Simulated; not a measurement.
# Au(111) / 4.5 Å / 5 layers Re(0001) / 4.5 Å / Au(111) under bias, part 2 of 2

How does Au(111) / 4.5 Å / 5 layers Re(0001) / 4.5 Å / Au(111) conduct as the bias rises, and where does the voltage fall?

unnamed code; plane-wave DFT, PBE, PAW files; density and current solved under bias between two reservoirs (Landauer), atoms on ideal sites; PAW set soft_1.

So far. Step 2 (With a voltage probe of 25 meV): The biased cycles converged, and the potential of a lead differs from one period to the next by at most 50 meV, more than the few hundredths of an eV wanted.

**3. Coherent transport alone**

The probe is taken away, which leaves coherent transport: elastic scattering and the film's resonances stay, the loss of phase and energy in the film goes, and states bound in the film are filled by rule, by the side they lie on.

Contents of input.yaml:

```yaml
crystal:
  lattice:
    - [2.8837582304, 0.0, 0.0]
    - [-1.4418791152, 2.4974078859, 0.0]
    - [0.0, 0.0, 78.2638265487]
  atoms:
    - { symbol: Au, position: [0.0, 0.0, 0.089441065] }
    - { symbol: Au, position: [0.3333333333, 0.6666666667, 0.1195262121] }
    - { symbol: Au, position: [0.6666666667, 0.3333333333, 0.1496113593] }
    - { symbol: Au, position: [0.0, 0.0, 0.1796965064] }
    - { symbol: Au, position: [0.3333333333, 0.6666666667, 0.2097816535] }
    - { symbol: Au, position: [0.6666666667, 0.3333333333, 0.2398668006] }
    - { symbol: Au, position: [0.0, 0.0, 0.2699519477] }
    - { symbol: Au, position: [0.3333333333, 0.6666666667, 0.3000370948] }
    - { symbol: Au, position: [0.6666666667, 0.3333333333, 0.3301222419] }
    - { symbol: Au, position: [0.0, 0.0, 0.360207389] }
    - { symbol: Au, position: [0.3333333333, 0.6666666667, 0.3902925362] }
    - { symbol: Re, position: [0.6666666667, 0.3333333333, 0.4477903637] }
    - { symbol: Re, position: [0.3333333333, 0.6666666667, 0.4738951818] }
    - { symbol: Re, position: [0.6666666667, 0.3333333333, 0.5] }
    - { symbol: Re, position: [0.3333333333, 0.6666666667, 0.5261048182] }
    - { symbol: Re, position: [0.6666666667, 0.3333333333, 0.5522096363] }
    - { symbol: Au, position: [0.0, 0.0, 0.6097074638] }
    - { symbol: Au, position: [0.3333333333, 0.6666666667, 0.639792611] }
    - { symbol: Au, position: [0.6666666667, 0.3333333333, 0.6698777581] }
    - { symbol: Au, position: [0.0, 0.0, 0.6999629052] }
    - { symbol: Au, position: [0.3333333333, 0.6666666667, 0.7300480523] }
    - { symbol: Au, position: [0.6666666667, 0.3333333333, 0.7601331994] }
    - { symbol: Au, position: [0.0, 0.0, 0.7902183465] }
    - { symbol: Au, position: [0.3333333333, 0.6666666667, 0.8203034936] }
    - { symbol: Au, position: [0.6666666667, 0.3333333333, 0.8503886407] }
    - { symbol: Au, position: [0.0, 0.0, 0.8804737879] }
    - { symbol: Au, position: [0.3333333333, 0.6666666667, 0.910558935] }
kpoints:
  mp_grid: { grid: [8, 8, 1] }
hamiltonian:
  xc: pbe
  pseudopotentials: { kind: paw, paw: { folder: soft_1 } }
scf:
  occupations: { method: fermi_dirac, width: 0.1 }
  max_iter: 80
output:
  current_voltage:
    leads: [[4, 5], [20, 21]]
    bias: [0.5]
    kmesh: [14, 14]
    de: 0.036
    electrode_ends: [10, 16]
  write_potential: true
  write_density: true
  volumetric_format: npy
```

The run is started by

```console
dft run input.yaml --threads 4 --pin off --max-ram 15360MiB --backend cpu --events-out ev --progress --plain --runs-dir out
```

Numbers of over 12 decimals in the logs are rounded to 6 here.

Log:

```text
[...]
Crystal: 27 atoms, lattice volume = 563.650 Å³
Basis set: ecut = 420 eV, 10989 PW (Γ)
Bands: 296, of which v1, the nominal top of the filled ones, is band 247 counted from 1 (246 counted from 0)
Symmetry: 6 space group operations
[...]
k-points: 10 of 64 (time reversal used)
[...]
SCF iter   1: F=—  HF=-343689.786934 eV  |F-HF|=—  |Δ(HF+E_count)|=         —  Δρ=8.71e-2  dr2=5.06e3  ethr=3.10e-3  ⟨swp⟩=6.2  Hψ=11125  notcnv=0  defer=117
[...]
SCF iter  13: F=-343668.065086 eV  HF=-343668.065086 eV  |F-HF|=1.48e-8  |Δ(HF+E_count)|=   2.71e-8  Δρ=1.04e-6  dr2=1.96e-8  ethr=2.03e-11  ⟨swp⟩=13.3  Hψ=12480  notcnv=0
SCF 1 converged in 13 iterations: F = -343668.065086 eV  dr2 = 1.96e-8
[...]
bias +0 V, iteration  1: dr2 2.08e-1 eV, mean Fermi level 15.8101 eV
bias +0 V, iteration  2: dr2 4.16e-3 eV, mean Fermi level 15.8057 eV
bias +0 V, iteration  3: dr2 7.84e-4 eV, mean Fermi level 15.8119 eV
bias +0 V, iteration  4: dr2 1.43e-5 eV, mean Fermi level 15.8102 eV
bias +0 V, iteration  5: dr2 1.16e-6 eV, mean Fermi level 15.8107 eV
bias +0 V, iteration  6: dr2 1.50e-7 eV, mean Fermi level 15.8108 eV
bias +0 V, iteration  7: dr2 2.66e-8 eV, mean Fermi level 15.8109 eV
bias +0.5 V, iteration  1: dr2 1.50e2 eV, mean Fermi level 15.8536 eV
bias +0.5 V, iteration  2: dr2 1.92e1 eV, mean Fermi level 15.8303 eV
bias +0.5 V, iteration  3: dr2 8.70e-1 eV, mean Fermi level 15.8339 eV
bias +0.5 V, iteration  4: dr2 1.01e-2 eV, mean Fermi level 15.8266 eV
bias +0.5 V, iteration  5: dr2 1.37e-3 eV, mean Fermi level 15.8262 eV
bias +0.5 V, iteration  6: dr2 5.84e-5 eV, mean Fermi level 15.8259 eV
bias +0.5 V, iteration  7: dr2 1.54e-5 eV, mean Fermi level 15.8259 eV
bias +0.5 V, iteration  8: dr2 6.70e-6 eV, mean Fermi level 15.8259 eV
bias +0.5 V, iteration  9: dr2 2.30e-7 eV, mean Fermi level 15.8259 eV
bias +0.5 V, iteration 10: dr2 1.43e-8 eV, mean Fermi level 15.8259 eV
transmission: 125 of 1248 steps passed
transmission: 250 of 1248 steps passed
[...]
transmission: 1272 of 1272 steps passed
[...]
SCF converged after 13 iterations
Free energy (F): -343668.065086 eV
[...]
Internal energy: -343667.544554 eV  (E = F + TS)
E sigma→0 (E₀):  -343667.804820 eV
Entropy (-TS):   -0.520532 eV (-19.279 meV/atom)
Fermi energy:    15.803683 eV
[...]
--- Band table (eV; the first three rows and the last of 10) ---
  k-point 0: bands = [... 243 lower, 13.8203, 13.8203, 13.9050, 13.9343, 14.0740, 14.0740, 14.2337, 14.3568, ... 45 higher]
  k-point 1: bands = [... 243 lower, 14.0220, 14.0609, 14.2488, 14.4144, 14.5055, 14.5171, 14.5438, 14.6562, ... 45 higher]
  k-point 2: bands = [... 243 lower, 14.3883, 14.4054, 14.4572, 14.7357, 15.0347, 15.1047, 15.1577, 15.2372, ... 45 higher]
  k-point 9: bands = [... 243 lower, 17.9220, 17.9223, 18.0266, 18.0548, 18.1682, 18.1684, 18.2440, 18.2457, ... 45 higher]
--- Current–voltage curve ---
[...]
electrodes : end at 30.55 and 47.72 Å
  density    : 317 bands, filled at a thermal energy of 1.000e-1 eV; current at 300 K
[...]
At 0 V the conductance is 3.5768e-6 S, 4.9664e13 S/m².
  At 0.5 V, more electrons lie in bound states, which couple to no lead and are filled by their side, than have moved since 0 V: before a thin film that holds them the field can be low. See output.current_voltage.electrode_ends.
```

It took 2.9 min on 4 threads of Intel Xeon 6975P-C (Granite Rapids), shared host; peak memory 4.1 GiB.

Numbers from this step:

```yaml
conductance_at_0_v: 4.97e13 S/m²
conductance_at_0_v_per_cell: 0.04616 G₀
current_at_0p5_v: 2.76e-6 A
voltage_drop_at_0p5_v: 0.4666 V
i_v_at_the_lowest_positive_bias_per_cell: 0.07112 G₀
```

Cell area 7.202 Å². Table of current through one cell, I by bias:

| bias (V) | current through one cell, I (μA) |
| --- | --- |
| 0.000 | 0 |
| 0.500 | 2.76 |

Curves for up to five of the biases; the window between the two Fermi levels is ±V/2. Table of transmission per spin, zone mean by energy, zero at the mean Fermi level; read off at these points:

| energy (eV) | 0 V | 0.5 V |
| --- | --- | --- |
| -0.540 | - | 0.0612 |
| -0.504 | - | 0.0508 |
| -0.432 | - | 0.0906 |
| -0.396 | - | 0.0378 |
| -0.324 | - | 0.0415 |
| -0.288 | 0.0614 | 0.0338 |
| -0.216 | 0.0587 | 0.0299 |
| -0.180 | 0.0400 | 0.0367 |
| -0.144 | 0.0242 | 0.0265 |
| -0.108 | 0.0467 | 0.0481 |
| -0.072 | 0.0382 | 0.0383 |
| -0.036 | 0.0306 | 0.0437 |
| 0.000 | 0.0536 | 0.148 |
| 0.036 | 0.0400 | 0.0881 |
| 0.072 | 0.0514 | 0.109 |
| 0.144 | 0.0971 | 0.0886 |
| 0.180 | 0.109 | 0.120 |
| 0.216 | 0.113 | 0.0868 |
| 0.288 | 0.138 | 0.0992 |
| 0.324 | - | 0.117 |
| 0.396 | - | 0.140 |
| 0.432 | - | 0.135 |
| 0.504 | - | 0.114 |
| 0.540 | - | 0.104 |

The open channels of the leads at 0 V, zone mean by energy, zero at the Fermi level:

| energy (eV) | channels left | channels right |
| --- | --- | --- |
| -0.288 | 0.781 | 0.781 |
| -0.252 | 0.842 | 0.842 |
| -0.216 | 0.842 | 0.842 |
| -0.180 | 0.842 | 0.842 |
| -0.144 | 0.811 | 0.811 |
| -0.108 | 0.811 | 0.811 |
| -0.072 | 0.811 | 0.811 |
| -0.036 | 0.811 | 0.811 |
| 0.000 | 0.811 | 0.811 |
| 0.036 | 0.811 | 0.811 |
| 0.072 | 0.811 | 0.811 |
| 0.108 | 0.811 | 0.811 |
| 0.144 | 0.811 | 0.811 |
| 0.180 | 0.811 | 0.811 |
| 0.216 | 0.811 | 0.811 |
| 0.252 | 0.811 | 0.811 |
| 0.288 | 0.811 | 0.811 |

Table of Hartree potential energy less that at 0 V, planar mean, 0.5 V by z:

| z (Å) | Hartree potential energy less that at 0 V, planar mean, 0.5 V (eV) |
| --- | --- |
| 0 | 0.0137 |
| 2 | 0.104 |
| 4 | 0.193 |
| 6 | 0.259 |
| 8 | 0.262 |
| 10 | 0.262 |
| 12 | 0.261 |
| 14 | 0.259 |
| 16 | 0.255 |
| 18 | 0.249 |
| 20 | 0.247 |
| 22 | 0.247 |
| 24 | 0.250 |
| 26 | 0.254 |
| 28 | 0.259 |
| 30 | 0.243 |
| 32 | 0.196 |
| 34 | -0.0756 |
| 36 | -0.0869 |
| 38 | -0.0751 |
| 40 | -0.0802 |
| 42 | -0.0953 |
| 44 | -0.109 |
| 46 | -0.140 |
| 48 | -0.214 |
| 50 | -0.228 |
| 52 | -0.219 |
| 54 | -0.213 |
| 56 | -0.213 |
| 58 | -0.216 |
| 60 | -0.221 |
| 62 | -0.227 |
| 64 | -0.229 |
| 66 | -0.230 |
| 68 | -0.230 |
| 70 | -0.231 |
| 72 | -0.230 |
| 74 | -0.177 |
| 76 | -0.0883 |
| 78 | 0.00180 |

The conductance at 0 V is 5.0e13 S/m², 11 % under the 5.6e13 S/m² of the last finished run.

**4. Results**

```json
{"conductance at 0 V, with the probe": "5.6e13 S/m²", "current density at 0.5 V, with the probe": "3.41e13 A/m²", "voltage drop at 0.5 V, with the probe": "0.467 V"}
```

What this shows: With the voltage probe the junction passes 3.4e13 A/m² at 0.5 V and has a conductance of 5.6e13 S/m² at 0 V. With 0.052 G0 per surface cell the junction lies between tunnelling and contact. 93.4 % of the bias falls between the cuts in the two leads at 0.5 V, the rest at the reservoirs. The leads' potential fails to repeat by up to 50 meV, more than the few hundredths of an eV wanted. On every other k-point the current with the probe differs by up to 3.7 % (at 0.5 V), a sign, though no proof, that the mesh serves. On every other k-point the current without the probe differs by up to 1.3 % (at 0.5 V), a sign, though no proof, that the mesh serves. With the voltage probe the current at 0.5 V is 0.892 times that of coherent transport alone; a probe lets electrons enter the film and leave at another wavevector and energy, and it also changes the film's filling under bias. Spin-orbit coupling is left out, which matters for Au and Re. Re(0001) is stretched by 4.5 % in plane to fit Au(111), at its own atomic volume.

[Logs are printed without paths, hosts, clocks, repeated set-up lines and the standing remarks that a program may print on its own settings, such as how far it seeks lower states.]

[Hosts, paths, dates, database ids (printed as entryN), source tags and the programs' standing remarks are cut or masked in the printed files.]
